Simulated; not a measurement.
# Simulated STM of Mo(110)-(rectangular two-atom cell)-Li, hollow site, part 2 of 4

Wanted: filled- and empty-state images of Mo(110)-(rectangular two-atom cell)-Li, hollow site.

Plane-wave DFT, PBE, built-in PAW (the session's first sound run).

So far, work function, upper face (eV): step 2 (relaxing the slab) 2.35.

### 3. Band densities for the images

This step: plane-wave DFT, PBE, built-in PAW; Tersoff-Hamann images.

In the Tersoff-Hamann model the current follows the density of the states between the Fermi level and the bias, at the tip's place. That density is a faint tail, so the mesh is dense, empty bands are added and converged tightly, and narrow windows give the spectrum.

File input.yaml:

```yaml
crystal:
  lattice:
    - [4.4547727215, 0.0, 0.0]
    - [0.0, 3.15, 0.0]
    - [0.0, 0.0, 26.1268296122]
  atoms:
    - { symbol: Mo, position: [0.0, 0.0, 0.3253360674] }
    - { symbol: Mo, position: [0.5, 0.5, 0.3253360674] }
    - { symbol: Mo, position: [0.0, 0.5, 0.410588905] }
    - { symbol: Mo, position: [0.5, 0.0, 0.410588905] }
    - { symbol: Mo, position: [2.8681e-05, 0.0, 0.4961784732] }
    - { symbol: Mo, position: [0.5000296996, 0.5, 0.4964622075] }
    - { symbol: Mo, position: [-4.12077e-05, 0.5, 0.5781213379] }
    - { symbol: Mo, position: [0.4999308139, 0.0, 0.5823167991] }
    - { symbol: Li, position: [1.0000021079, 0.0, 0.6659454778] }
kpoints:
  mp_grid: { grid: [14, 20, 1] }
hamiltonian:
  xc: pbe
scf:
  occupations: { method: fermi_dirac, width: 0.05 }
  convergence: { dr2_threshold: 1.0e-09 }
  n_extra_bands: 20
efield:
  axis: 3
  dipole_correction: true
  ramp_position: 0.97
  ramp_width: 0.06
output:
  band_densities:
    - { e_range: [-0.1, 0] }
    - { e_range: [-0.5, 0] }
    - { e_range: [-1.0, 0] }
    - { e_range: [0, 0.1] }
    - { e_range: [0, 0.5] }
    - { e_range: [0, 1.0] }
    - { e_range: [-2.0, -1.8] }
    - { e_range: [-1.8, -1.6] }
    - { e_range: [-1.6, -1.4] }
    - { e_range: [-1.4, -1.2] }
    - { e_range: [-1.2, -1.0] }
    - { e_range: [-1.0, -0.8] }
    - { e_range: [-0.8, -0.6] }
    - { e_range: [-0.6, -0.4] }
    - { e_range: [-0.4, -0.2] }
    - { e_range: [-0.2, 0.0] }
    - { e_range: [0.0, 0.2] }
    - { e_range: [0.2, 0.4] }
    - { e_range: [0.4, 0.6] }
    - { e_range: [0.6, 0.8] }
    - { e_range: [0.8, 1.0] }
    - { e_range: [1.0, 1.2] }
    - { e_range: [1.2, 1.4] }
    - { e_range: [1.4, 1.6] }
    - { e_range: [1.6, 1.8] }
    - { e_range: [1.8, 2.0] }
  band_residual_tolerance: 0.0001
  dos: { projected: true, e_range: [-5, 4] }
  write_potential: true
  write_density: true
  volumetric_format: npy
```

Run with:

```sh
$ dft run input.yaml --threads 4 --pin off --max-ram 6144MiB --backend cpu --events-out ev --progress --plain --runs-dir out
```

Numbers of over 12 decimals in the logs are rounded to 6 here.

Log:

```text
[...]
Crystal: 9 atoms, lattice volume = 366.626 Å³
Basis set: ecut = 420 eV, 7159 PW (Γ)
Bands: 78, of which v1, the nominal top of the filled ones, is band 58 counted from 1 (57 counted from 0)
Symmetry: 2 space group operations
[...]
k-points: 88 of 280 (time reversal used)
[...]
SCF iter   1: F=—  HF=-39848.613512 eV  |F-HF|=—  |Δ(HF+E_count)|=         —  Δρ=7.28e-3  dr2=7.11e0  ethr=1.77e-3  p=0.270 e·Å  D=1.33e-1 V/Å  ΔV_dip=-3.49 eV  dr2_dipole=4.59e0  V_vac-E_F(+/−)=1.48/4.97 eV  ⟨swp⟩=8.2  Hψ=31064  notcnv=0  defer=135
[...]
SCF iter  12: F=-39848.490188 eV  HF=-39848.490188 eV  |F-HF|=1.16e-10  |Δ(HF+E_count)|=   3.60e-9  Δρ=2.03e-7  dr2=3.01e-10  ethr=1.00e-12  p=0.180 e·Å  D=8.88e-2 V/Å  ΔV_dip=-2.32 eV  dr2_dipole=4.22e-13  V_vac-E_F(+/−)=2.32/4.64 eV  ⟨swp⟩=16.9  Hψ=24902  notcnv=0
SCF 1 converged in 12 iterations: F = -39848.490188 eV  dr2 = 3.01e-10
[...]
NSCF: frozen V_eff on 35 k-points
efield: sawtooth ramp at fractional position 0.9700 (kept from the solve that this one continues, or follows in the run), width 0.0600; the density the first Hamiltonian is built on has a dipole p = 0.180 e·Å; the dipole correction subtracts the counter field D = 8.88e-2 V/Å, which shifts the + side's vacuum level by -2.32 eV against the − side's; the planar-averaged density in the ramp window peaks in size at 2.5e-6 e/Å³
[...]
SCF converged after 12 iterations
Free energy (F): -39848.490188 eV
[...]
Internal energy: -39848.427169 eV  (E = F + TS)
E sigma→0 (E₀):  -39848.458679 eV
Entropy (-TS):   -0.063019 eV (-7.002 meV/atom)
Fermi energy:    5.223927 eV
Dipole field:    D = 0.088754 V/Å  (p = 0.179824 e·Å, saw-weighted, corrected)
Work function:   Φ+ = 2.3180 eV   Φ− = 4.6369 eV
[...]
--- Band table (eV; the first three rows and the last of 88) ---
  k-point 0: bands = [... 54 lower, 4.7623, 5.5814, 5.6208, 5.6661, 5.7585, 5.9833, 6.1878, 6.3289, ... 16 higher]
  k-point 1: bands = [... 54 lower, 4.6956, 5.4581, 5.5713, 5.6384, 5.7804, 6.0973, 6.2649, 6.3308, ... 16 higher]
  k-point 2: bands = [... 54 lower, 4.5732, 5.0935, 5.5374, 5.5667, 5.8756, 6.1438, 6.4167, 6.4528, ... 16 higher]
  k-point 87: bands = [... 54 lower, 5.9437, 6.1417, 6.1552, 6.6956, 6.7241, 6.7487, 6.7937, 6.8404, ... 16 higher]
--- Band densities, each state counted as filled ---
  window                                       electrons  max residual (eV)  cut levels
  e_range: [-0.1, 0]                            0.835714             6.9e-6           0
  e_range: [-0.5, 0]                            3.385714             6.9e-6           0
  e_range: [-1, 0]                              7.114286             6.9e-6           0
  e_range: [0, 0.1]                             0.628571             1.8e-5           0
  e_range: [0, 0.5]                             4.485714             5.0e-5           0
  e_range: [0, 1]                               9.885714             5.0e-5           0
  e_range: [-2, -1.8]                           2.214286             3.3e-6           0
  e_range: [-1.8, -1.6]                         2.150000             3.4e-6           0
  e_range: [-1.6, -1.4]                         2.585714             3.1e-6           0
  e_range: [-1.4, -1.2]                         2.092857             3.3e-6           0
  e_range: [-1.2, -1]                           1.585714             3.2e-6           0
  e_range: [-1, -0.8]                           1.528571             3.4e-6           0
  e_range: [-0.8, -0.6]                         1.407143             3.1e-6           0
  e_range: [-0.6, -0.4]                         1.407143             3.1e-6           0
  e_range: [-0.4, -0.2]                         1.171429             3.3e-6           0
  e_range: [-0.2, 0]                            1.600000             6.9e-6           0
  e_range: [0, 0.2]                             1.635714             4.8e-5           0
  e_range: [0.2, 0.4]                           1.950000             4.9e-5           0
  e_range: [0.4, 0.6]                           1.942857             5.0e-5           0
  e_range: [0.6, 0.8]                           1.935714             4.5e-5           0
  e_range: [0.8, 1]                             2.421429             3.5e-5           0
  e_range: [1, 1.2]                             2.464286             3.4e-5           0
  e_range: [1.2, 1.4]                           2.521429             3.5e-5           0
  e_range: [1.4, 1.6]                           2.550000             3.4e-5           0
  e_range: [1.6, 1.8]                           2.928571             3.5e-5           0
  e_range: [1.8, 2]                             2.650000             3.4e-5           0
```

Wall time 2.6 min (4 threads of Arm Neoverse V1, shared host); peak memory 2.7 GiB.

In the SCF lines HF is the Harris–Foulkes energy and dr2 the Hartree energy of the density residual, in eV; the loop may stop once dr2 is under the threshold and the program's other checks hold. Hψ counts applications of the Hamiltonian.

Numbers from this step:

```yaml
energy_at_zero_smearing: -39848.4587 eV
work_function_upper_face: 2.318 eV
work_function_lower_face: 4.637 eV
dipole_along_the_normal: 0.1798 e·Å
decay_constant_at_minus_0p1_v: 0.7682 Å⁻¹
decay_constant_at_minus_0p5_v: 0.8411 Å⁻¹
decay_constant_at_minus_1_v: 0.8422 Å⁻¹
decay_constant_at_plus_0p1_v: 0.8137 Å⁻¹
decay_constant_at_plus_0p5_v: 0.6608 Å⁻¹
decay_constant_at_plus_1_v: 0.6067 Å⁻¹
step_between_the_vacuum_levels: -2.319 eV
```

Tip height over the top atom over a1 and a2. Constant current at the density 4.628e-05 e/Å^3, sample bias +0.1 V.

Ten even steps from '_' (2.88 Å) to '@' (3.11 Å):
```
%%######****++====--::....__________....::--====++****######
%%%%######**++++==--::....__________....::--==++++**######%%
%%%%%%####**++++==--::....__________....::--==++++**####%%%%
%%%%%%####****++==--::....__________....::--==++****####%%%%
%%%%%%%%##****++==--::....__________....::--==++****##%%%%%%
@@%%%%%%####**++==--::....__________....::--==++**####%%%%%%
@@@@@@%%%%##**++==--::::..__________..::::--==++**##%%%%@@@@
@@@@@@%%%%##**++==--::::..__________..::::--==++**##%%%%@@@@
@@@@@@@@%%##****++----::..__________..::--==++****##%%@@@@@@
@@@@@@@@%%####**++==--::..__________..::--==++**####%%@@@@@@
@@@@@@@@%%####**++==--::..__________..::--==++**####%%@@@@@@
@@@@@@@@%%####**++==--::..__________..::--==++**####%%@@@@@@
@@@@@@@@%%####**++==--::..__________..::--==++**####%%@@@@@@
@@@@@@@@%%####**++==--::..__________..::--==++**####%%@@@@@@
@@@@@@@@%%##****++----::..__________..::--==++****##%%@@@@@@
@@@@@@%%%%##**++==--::::..__________..::::--==++**##%%%%@@@@
@@@@@@%%%%##**++==--::::..__________..::::--==++**##%%%%@@@@
@@%%%%%%####**++==--::....__________....::--==++**####%%%%%%
%%%%%%%%##****++==--::....__________....::--==++****##%%%%%%
%%%%%%####****++==--::....__________....::--==++****####%%%%
%%%%%%####**++++==--::....__________....::--==++++**####%%%%
%%%%######**++++==--::....__________....::--==++++**######%%
%%######****++====--::....__________....::--====++****######
%%######****++====--::....__________....::--====++****######
```
Columns: a1 from 0 to 0.967; rows upwards: a2 from 0 to 0.958.

Tip height over the top atom over a1 and a2. Constant current at the density 6.876e-04 e/Å^3, sample bias +0.5 V.

Values in Å, 12 rows by 16 columns, each cell a mean:
```
3.09 3.08 3.06 3.03 2.99 2.94 2.91 2.88 2.87 2.89 2.92 2.96 3.01 3.04 3.07 3.09
3.10 3.09 3.06 3.03 2.99 2.94 2.90 2.88 2.87 2.89 2.92 2.96 3.01 3.04 3.07 3.09
3.10 3.09 3.07 3.03 2.99 2.94 2.90 2.88 2.87 2.89 2.92 2.96 3.01 3.05 3.08 3.10
3.10 3.09 3.07 3.03 2.99 2.94 2.90 2.87 2.87 2.88 2.92 2.96 3.01 3.05 3.08 3.10
3.11 3.10 3.07 3.03 2.99 2.94 2.90 2.87 2.86 2.88 2.92 2.96 3.01 3.05 3.08 3.10
3.11 3.10 3.07 3.03 2.99 2.94 2.90 2.87 2.86 2.88 2.92 2.96 3.01 3.05 3.09 3.10
3.11 3.10 3.07 3.03 2.99 2.94 2.90 2.87 2.86 2.88 2.92 2.96 3.01 3.05 3.08 3.10
3.11 3.09 3.07 3.03 2.99 2.94 2.90 2.87 2.87 2.88 2.92 2.96 3.01 3.05 3.08 3.10
3.10 3.09 3.07 3.03 2.99 2.94 2.90 2.87 2.87 2.88 2.92 2.96 3.01 3.05 3.08 3.10
3.10 3.09 3.06 3.03 2.99 2.94 2.90 2.88 2.87 2.89 2.92 2.96 3.01 3.05 3.08 3.09
3.09 3.08 3.06 3.03 2.99 2.94 2.90 2.88 2.87 2.89 2.92 2.96 3.01 3.04 3.07 3.09
3.09 3.08 3.06 3.03 2.99 2.94 2.91 2.88 2.87 2.89 2.92 2.96 3.00 3.04 3.07 3.09
```
Columns: a1 from 0 to 0.967; rows upwards: a2 from 0 to 0.958.

Tip height over the top atom over a1 and a2. Constant current at the density 5.458e-05 e/Å^3, sample bias -0.1 V.

Ten even steps from '_' (2.93 Å) to '@' (3.07 Å):
```
########****++====--::....__________....::--====++****######
%%######****++====--::....__________....::--====++****######
%%%%######**++++==--::....__________....::--==++++**######%%
%%%%%%####**++++==--::....__________....::--==++++**####%%%%
%%%%%%%%##****++==--::....__________....::--==++****##%%%%%%
%%%%%%%%####**++==--::....__________....::--==++**####%%%%%%
@@@@%%%%####**++==--::....__________....::--==++**####%%%%@@
@@@@@@%%%%##**++==--::....__________....::--==++**##%%%%@@@@
@@@@@@%%%%##**++==--::....__________....::--==++**##%%%%@@@@
@@@@@@@@%%##**++==--::....__________....::--==++**##%%@@@@@@
@@@@@@@@%%##**++==--::....__________....::--==++**##%%@@@@@@
@@@@@@@@%%##**++==--::....__________....::--==++**##%%@@@@@@
@@@@@@@@%%##**++==--::....__________....::--==++**##%%@@@@@@
@@@@@@@@%%##**++==--::....__________....::--==++**##%%@@@@@@
@@@@@@%%%%##**++==--::....__________....::--==++**##%%%%@@@@
@@@@@@%%%%##**++==--::....__________....::--==++**##%%%%@@@@
@@@@%%%%####**++==--::....__________....::--==++**####%%%%@@
%%%%%%%%####**++==--::....__________....::--==++**####%%%%%%
%%%%%%%%##****++==--::....__________....::--==++****##%%%%%%
%%%%%%####**++++==--::....__________....::--==++++**####%%%%
%%%%######**++++==--::....__________....::--==++++**######%%
%%######****++====--::....__________....::--====++****######
########****++====--::....__________....::--====++****######
########****++====--::....__________....::--====++****######
```
Columns: a1 from 0 to 0.967; rows upwards: a2 from 0 to 0.958.

Tip height over the top atom over a1 and a2. Constant current at the density 1.151e-05 e/Å^3, sample bias -1 V.

Ten even steps from '_' (4.977 Å) to '@' (5.025 Å):
```
%%%%%%####**++==--::....______________....::--==++**####%%%%
%%%%%%####**++==--::::..______________..::::--==++**####%%%%
%%%%%%####**++==--::::..______________..::::--==++**####%%%%
%%%%%%%%##**++++----::..______________..::----++++**##%%%%%%
@@%%%%%%##****++==--::..______________..::--==++****##%%%%%%
@@@@%%%%##****++==--::....__________....::--==++****##%%%%@@
@@@@%%%%####**++==--::....__________....::--==++**####%%%%@@
@@@@@@%%%%##**++==--::....__________....::--==++**##%%%%@@@@
@@@@@@%%%%##**++==--::....__________....::--==++**##%%%%@@@@
@@@@@@%%%%##**++==--::::..__________..::::--==++**##%%%%@@@@
@@@@@@%%%%##**++==--::::....______....::::--==++**##%%%%@@@@
@@@@@@%%%%##**++==--::::....______....::::--==++**##%%%%@@@@
@@@@@@%%%%##**++==--::::....______....::::--==++**##%%%%@@@@
@@@@@@%%%%##**++==--::::..__________..::::--==++**##%%%%@@@@
@@@@@@%%%%##**++==--::....__________....::--==++**##%%%%@@@@
@@@@@@%%%%##**++==--::....__________....::--==++**##%%%%@@@@
@@@@%%%%####**++==--::....__________....::--==++**####%%%%@@
@@@@%%%%##****++==--::....__________....::--==++****##%%%%@@
@@%%%%%%##****++==--::..______________..::--==++****##%%%%%%
%%%%%%%%##**++++----::..______________..::----++++**##%%%%%%
%%%%%%####**++==--::::..______________..::::--==++**####%%%%
%%%%%%####**++==--::::..______________..::::--==++**####%%%%
%%%%%%####**++==--::....______________....::--==++**####%%%%
%%%%%%####**++==--::....______________....::--==++**####%%%%
```
Columns: a1 from 0 to 0.967; rows upwards: a2 from 0 to 0.958.

(Continued in part 3 of 4.)

[Logs are printed without paths, hosts, clocks, repeated set-up lines and the standing remarks that a program may print on its own settings, such as how far it seeks lower states.]

[Hosts, paths, dates, database ids (printed as entryN), source tags and the programs' standing remarks are cut or masked in the printed files.]
